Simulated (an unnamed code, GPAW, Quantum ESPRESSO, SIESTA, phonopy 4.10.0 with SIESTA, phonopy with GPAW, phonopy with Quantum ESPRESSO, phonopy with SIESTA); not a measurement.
# SrBe (Pm-3m): phonons from several programs, part 2 of 2

Aim: the phonons of SrBe (Pm-3m) from the forces of several programs and bases.

Quantum ESPRESSO 7.5; DFT LDA, plane waves, GBRV ultrasoft pseudopotentials (first level; the others are named where they enter).

So far, highest frequency (cm⁻¹): step 5 (force constants by phonopy, Quantum ESPRESSO LDA (own cell)) 315; step 8 (from forces to phonons, GPAW LDA (own cell)) 312.

The structure was built from a prototype and need not be the compound's stable phase.

### 10. Relaxing the cell, SIESTA LDA SZ

A level has its own equilibrium cell, which is sought here; levels that aren't relaxed below take the first one's cell. Strictly confined atomic orbitals (SZ) keep the basis small; forces then carry an error of the basis and a ripple from the real-space grid.

This step: DFT LDA, numerical atomic orbitals (SZ), PseudoDojo norm-conserving pseudopotentials converted to PSML (SIESTA 5.4.2).

relax.py reads:

```python
import os
import numpy as np
from ase.io import read, write
from ase.units import Rydberg
from ase.calculators.siesta import Siesta
from ase.calculators.siesta.parameters import Species
from ase.constraints import FixSymmetry
from ase.optimize import BFGS
from ase.filters import FrechetCellFilter

def calculator(label):
    return Siesta(label='siesta', directory=label, command='mpirun -n 4 siesta < PREFIX.fdf > PREFIX.out', xc='PW92', basis_set='SZ',
                  energy_shift=0.005 * Rydberg, mesh_cutoff=800 * Rydberg, spin='non-polarized', pseudo_path=os.path.abspath('pseudo'), symlink_pseudos=True,
                  species=[Species(symbol=e, basis_set='SZ', pseudopotential=e + '.psml') for e in ['Sr', 'Be']],
                  fdf_arguments={'kgrid.MonkhorstPack': ['12 0 0 0.0', '0 12 0 0.0', '0 0 12 0.0'], 'SCF.DM.Tolerance': 1e-6, 'MaxSCFIterations': 200, 'SCF.MustConverge': True,
                                 'ElectronicTemperature': '0.1 eV', 'SCF.Mixer.Weight': 0.2, 'SCF.Mixer.History': 8, 'Diag.ParallelOverK': True, 'PAO.Polarization.NonPerturbative': True,
                                 'Grid.CellSampling': ['0.5 0.5 0.0', '0.5 0.0 0.5', '0.0 0.5 0.5']})

atoms = read('POSCAR')
atoms.set_constraint(FixSymmetry(atoms, symprec=1e-3))
atoms.calc = calculator('relax')
opt = BFGS(FrechetCellFilter(atoms), trajectory='relax.traj')
if not opt.run(fmax=0.002, steps=80):
    raise RuntimeError('relaxation not converged')
print('cell', atoms.cell.cellpar().round(4), 'volume per atom', round(atoms.get_volume() / len(atoms), 4))
```

POSCAR reads:

```
Sr Be
 1.0000000000000000
     3.6470612999999994    0.0000000000000000    0.0000000000000000
     0.0000000000000000    3.6470612999999994    0.0000000000000000
     0.0000000000000000    0.0000000000000000    3.6470612999999994
 Sr  Be 
   1   1
Direct
  0.4999999999999999  0.4999999999999999  0.4999999999999999
  0.0000000000000000  0.0000000000000000  0.0000000000000000
```

Launch:

```console
$ python relax.py
```

The steps of the relaxation:

| step | energy less that of the first step (eV) | volume (Å³) |
| --- | --- | --- |
| 1 | 0.0000 | 48.51 |
| 2 | -2.2270 | 57.89 |
| 3 | -3.8049 | 73.28 |
| 4 | -4.4592 | 90.66 |
| 5 | -4.6432 | 105.67 |
| 6 | -4.6697 | 113.67 |
| 7 | -4.6713 | 116.15 |
| 8 | -4.6713 | 116.46 |

| cell as run | before | after | change |
| --- | --- | --- | --- |
| a (Å) | 3.647 | 4.883 | +33.9 % |
| b (Å) | 3.647 | 4.883 | +33.9 % |
| c (Å) | 3.647 | 4.883 | +33.9 % |
| volume (Å³/atom) | 24.25 | 58.23 | +140.1 % |

The relaxed structure:

```
Sr Be
1.0
     4.88348    0.00000    0.00000
     0.00000    4.88348    0.00000
     0.00000    0.00000    4.88348
Sr Be
1 1
Direct
  0.50000 0.50000 0.50000
  0.00000 0.00000 0.00000
```

Worked out from the results:

```
volume per atom : 58.23 Å³
```

Its volume is 140.1 % above that of the first level, more than one functional should allow: the basis or the potentials of one of the two are at fault. A change of this size points to a fault of basis or potential, or to a structure that doesn't hold at this level, so this level is not taken further.

### 11. Displaced cells, SIESTA LDA DZP

Strictly confined atomic orbitals (DZP) keep the basis small; forces then carry an error of the basis and a ripple from the real-space grid.

This step: DFT LDA, numerical atomic orbitals (DZP), PseudoDojo norm-conserving pseudopotentials converted to PSML (SIESTA 5.4.2).

forces.py reads:

```python
import os
import numpy as np
from ase.io import read, write
from ase.units import Rydberg
from ase.calculators.siesta import Siesta
from ase.calculators.siesta.parameters import Species
from glob import glob

def calculator(label):
    return Siesta(label='siesta', directory=label, command='mpirun -n 4 siesta < PREFIX.fdf > PREFIX.out', xc='PW92', basis_set='DZP',
                  energy_shift=0.002 * Rydberg, mesh_cutoff=800 * Rydberg, spin='non-polarized', pseudo_path=os.path.abspath('pseudo'), symlink_pseudos=True,
                  species=[Species(symbol=e, basis_set='DZP', pseudopotential=e + '.psml') for e in ['Sr', 'Be']],
                  fdf_arguments={'kgrid.MonkhorstPack': ['5 0 0 0.0', '0 5 0 0.0', '0 0 5 0.0'], 'SCF.DM.Tolerance': 1e-6, 'MaxSCFIterations': 200, 'SCF.MustConverge': True,
                                 'ElectronicTemperature': '0.1 eV', 'SCF.Mixer.Weight': 0.2, 'SCF.Mixer.History': 8, 'Diag.ParallelOverK': True, 'PAO.Polarization.NonPerturbative': True,
                                 'Grid.CellSampling': ['0.5 0.5 0.0', '0.5 0.0 0.5', '0.0 0.5 0.5']})

forces = []
for name in sorted(glob('POSCAR-*')):
    atoms = read(name, format='vasp')
    atoms.calc = calculator(name.replace('POSCAR', 'disp'))
    forces.append(atoms.get_forces())
    print(name, 'energy', round(atoms.get_potential_energy(), 6), 'eV  largest force', round(float(abs(forces[-1]).max()), 5), 'eV/A', flush=True)
np.save('forces.npy', np.array(forces))
```

POSCAR is that of step 10.

displace.py reads:

```python
import phonopy
from phonopy.interface.calculator import read_crystal_structure, write_supercells_with_displacements

cell, info = read_crystal_structure('POSCAR', interface_mode='vasp')
ph = phonopy.Phonopy(cell, supercell_matrix=[2, 2, 2], primitive_matrix='P')
ph.generate_displacements(distance=0.02)
write_supercells_with_displacements('vasp', ph.supercell, ph.supercells_with_displacements)
ph.save('phonopy_disp.yaml')
print(len(ph.supercells_with_displacements), 'displaced supercells of', len(ph.supercell), 'atoms')
```

Launch:

```console
$ python displace.py
$ python forces.py
```

Numbers from this step:

| Quantity | Value |
| --- | --- |
| net force left over, by displaced cell | 3.00e-5, 1.60e-4 eV/Å |

The largest force components lie between 0.049 and 0.13 eV/Å.

### 12. From forces to phonons, SIESTA LDA DZP

phonons.py reads:

```python
import numpy as np
import phonopy

ph = phonopy.load('phonopy_disp.yaml', produce_fc=False, is_nac=False)
f = np.load('forces.npy')
ph.forces = f - f.mean(axis=1, keepdims=True)
ph.produce_force_constants()
ph.symmetrize_force_constants()
ph.run_mesh([2, 2, 2], is_gamma_center=True)
for q, w, x in zip(ph.mesh.qpoints, ph.mesh.weights, ph.mesh.frequencies):
    print('q', np.round(q, 4), 'weight', w, 'THz', np.round(x, 3))
ph.run_mesh([15, 15, 15], is_gamma_center=True)
ph.run_thermal_properties(temperatures=[100, 300], cutoff_frequency=0.05)
for t, F, S, C in zip(*ph.thermal_properties.thermal_properties):
    print(f'T {t:.0f} K  F {F:.3f} kJ/mol  S {S:.3f} J/K/mol  Cv {C:.3f} J/K/mol')
```

Launch:

```console
$ python phonons.py
```

Worked out from the results:

```
share of modes beyond 3i cm⁻¹ on the dense interpolated mesh       : 0.131
lowest frequency on the path                                       : -138.0 cm⁻¹
highest optical zone-centre mode (no LO-TO term)                   : 366.4 cm⁻¹
lowest optical zone-centre mode                                    : 366.4 cm⁻¹
lowest mode on the q mesh (acoustic ones at the zone centre apart) : -138 cm⁻¹
```

No LO-TO term; unit eigenvectors of the mass-weighted matrix. Modes at Γ, with each element's share of the kinetic energy:

| mode | frequency (cm⁻¹) | symmetry | Sr % | Be % |
| --- | --- | --- | --- | --- |
| 1 | 0.0 | T1u | 91 | 9 |
| 2 | 0.0 | T1u | 91 | 9 |
| 3 | 0.0 | T1u | 91 | 9 |
| 4 | 366.4 | T1u | 9 | 91 |
| 5 | 366.4 | T1u | 9 | 91 |
| 6 | 366.4 | T1u | 9 | 91 |

Frequencies (cm⁻¹) at each irreducible wavevector; negative means imaginary. Frequencies by wavevector:

| q (fractions) | star | mode 1 | mode 2 | mode 3 | mode 4 | mode 5 | mode 6 |
| --- | --- | --- | --- | --- | --- | --- | --- |
| 0 0 0 | 1 | 0 | 0 | 0 | 366.4 | 366.4 | 366.4 |
| -0.5 0 0 | 3 | 77.31 | 105 | 105 | 172.8 | 363.5 | 363.5 |
| -0.5 -0.5 0 | 3 | -138 | -138 | 85.86 | 257.7 | 257.7 | 384.5 |
| -0.5 -0.5 -0.5 | 1 | 153.6 | 153.6 | 153.6 | 175 | 175 | 175 |

The thermal lines of the log leave the imaginary modes out and are not taken as results.

The highest mode goes from 315 cm⁻¹ in the first level to 384 cm⁻¹ in the same cell.

### 13. Side by side: Quantum ESPRESSO LDA GBRV ultrasoft 45 (own cell) and SIESTA LDA DZP

Modes are paired by rank here, not by symmetry.

The SIESTA run has an energy shift of 0.002 Ry.

Numbers from this step:

* root-mean-square difference: 56.05 cm⁻¹
* largest difference: 99.63 cm⁻¹
* root-mean-square difference on the path: 62.6 cm⁻¹
* largest difference on the path: 178.6 cm⁻¹

The 12 of 21 modes that differ most. Frequencies side by side:

| q (reciprocal lattice) | mode | Quantum ESPRESSO LDA GBRV ultrasoft 45 (own cell) (cm⁻¹) | SIESTA LDA DZP (cm⁻¹) |
| --- | --- | --- | --- |
| 0 0 0 | 4 | 303.7 | 366.4 |
| 0 0 0 | 5 | 303.7 | 366.4 |
| 0 0 0 | 6 | 303.7 | 366.4 |
| -0.5 0 0 | 5 | 302.1 | 363.5 |
| -0.5 0 0 | 6 | 302.1 | 363.5 |
| -0.5 -0.5 0 | 1 | -38.37 | -138 |
| -0.5 -0.5 0 | 2 | -38.37 | -138 |
| -0.5 -0.5 0 | 4 | 173.8 | 257.7 |
| -0.5 -0.5 0 | 5 | 173.8 | 257.7 |
| -0.5 -0.5 0 | 6 | 314.7 | 384.5 |
| -0.5 -0.5 -0.5 | 4 | 136.8 | 175 |
| -0.5 -0.5 -0.5 | 5 | 136.8 | 175 |

Lines: Quantum ESPRESSO LDA GBRV ultrasoft 45 (own cell). The phonon branches at the labelled points (cm⁻¹):

| point | branch 1 | branch 2 | branch 3 | branch 4 | branch 5 | branch 6 |
| --- | --- | --- | --- | --- | --- | --- |
| Γ | 0 | 0 | 0 | 304 | 304 | 304 |
| halfway | 66 | 66 | 70 | 247 | 303 | 303 |
| X | 93 | 93 | 127 | 155 | 302 | 302 |
| halfway | 60 | 88 | 112 | 164 | 236 | 308 |
| M | -38 | -38 | 83 | 174 | 174 | 315 |
| halfway | 55 | 78 | 107 | 232 | 249 | 306 |
| Γ | 0 | 0 | 0 | 304 | 304 | 304 |
| halfway | 86 | 86 | 110 | 233 | 243 | 243 |
| R | 126 | 126 | 126 | 137 | 137 | 137 |
| halfway | 56 | 111 | 115 | 161 | 234 | 241 |
| X | 93 | 93 | 127 | 155 | 302 | 302 |
| R | 126 | 126 | 126 | 137 | 137 | 137 |
| halfway | 68 | 68 | 113 | 164 | 164 | 240 |
| M | -38 | -38 | 83 | 174 | 174 | 315 |

The same for SIESTA LDA DZP:

| point | branch 1 | branch 2 | branch 3 | branch 4 | branch 5 | branch 6 |
| --- | --- | --- | --- | --- | --- | --- |
| Γ | 0 | 0 | 0 | 366 | 366 | 366 |
| X | 77 | 105 | 105 | 173 | 364 | 364 |
| M | -138 | -138 | 86 | 258 | 258 | 384 |
| Γ | 0 | 0 | 0 | 366 | 366 | 366 |
| R | 154 | 154 | 154 | 175 | 175 | 175 |
| X | 77 | 105 | 105 | 173 | 364 | 364 |
| R | 154 | 154 | 154 | 175 | 175 | 175 |
| M | -138 | -138 | 86 | 258 | 258 | 384 |

Differences on the mesh leave out the acoustic modes at Γ and count each listed wavevector once.

The largest difference on the solved modes is 99.6 cm⁻¹, 32 % of the first level's highest frequency, between 38i and 138i cm⁻¹ as paired by rank; along the path, away from Γ and branch by branch, the interpolated bands part by up to 179 cm⁻¹.

### 14. All levels side by side

Results are set side by side.

No LO-TO term in any row. Ladder, by row:

| level | volume (Å³/atom) | highest (cm⁻¹) | mean of the real modes (cm⁻¹) | deepest imaginary point, path included (cm⁻¹; 0: none) | zero-point energy (eV/cell) | supercell |
| --- | --- | --- | --- | --- | --- | --- |
| Quantum ESPRESSO LDA GBRV ultrasoft 45 (own cell) | 24.25 | 314.7 | 161.1 | -38.4 | – | 2x2x2 |
| GPAW LDA 650 (own cell) | 24.48 | 312.4 | 161 | -28.9 | – | 2x2x2 |
| SIESTA LDA DZP | 24.25 | 384.5 | 211.6 | -138 | – | 2x2x2 |

The highest mode spans 312.4 to 384.5 cm⁻¹ over the rows.

### 15. Results

```
space group after relaxation                                                     : Pm-3m
highest optical zone-centre mode (no LO-TO term) (first level)                   : 303.7 cm⁻¹
lowest mode on the q mesh (acoustic ones at the zone centre apart) (first level) : -38.4 cm⁻¹
highest frequency, Quantum ESPRESSO LDA GBRV ultrasoft 45 (own cell)             : 314.7 cm⁻¹
highest frequency, GPAW LDA 650 (own cell)                                       : 312.4 cm⁻¹
highest frequency, SIESTA LDA DZP                                                : 384.5 cm⁻¹
```

What this shows: In the first level's cell, SIESTA LDA DZP misses Quantum ESPRESSO LDA GBRV ultrasoft 45 by 18 % of its highest frequency (root mean square). Each in its own relaxed cell, GPAW LDA 650 misses Quantum ESPRESSO LDA GBRV ultrasoft 45 by 1.1 % of its highest frequency (root mean square). With Quantum ESPRESSO LDA, SrBe is unstable, with a mode at 38i cm⁻¹, and its spectrum reaches 315 cm⁻¹. GPAW LDA 650 (own cell) and SIESTA LDA DZP stand 18 % apart by the same measure. Imaginary modes count as negative numbers here; near zero a small change of the force constants moves a frequency far, so these shares overstate differences in soft modes and another measure could rank the levels otherwise. Where modes are paired by rank, a crossing of modes can hide larger changes than these shares show. No phonons were obtained from SIESTA LDA SZ. These are harmonic frequencies at zero temperature: anharmonic shifts and linewidths and thermal expansion are left out. In a metal the frequencies hang on the k mesh and the smearing, most of all near Kohn anomalies. The unnamed code's run uses PAW files made for PBE under another functional. The q mesh stands for a supercell only 7.3 Å across, so branches between the solved wavevectors are rough. The structure is a hypothetical one, built on a prototype. The electrons are smeared by 0.1 eV in the forces, which acts like an electron temperature; in a metal or semimetal, modes can move by several per cent with it and with the k mesh.

[Host names and launcher messages were left out of these logs when they were recorded.]

[Logs are printed without paths, hosts, clocks, repeated set-up lines and the standing remarks that a program may print on its own settings, such as how far it seeks lower states.]

[Hosts, paths, dates, database ids (printed as entryN), source tags and the programs' standing remarks are cut or masked in the printed files.]
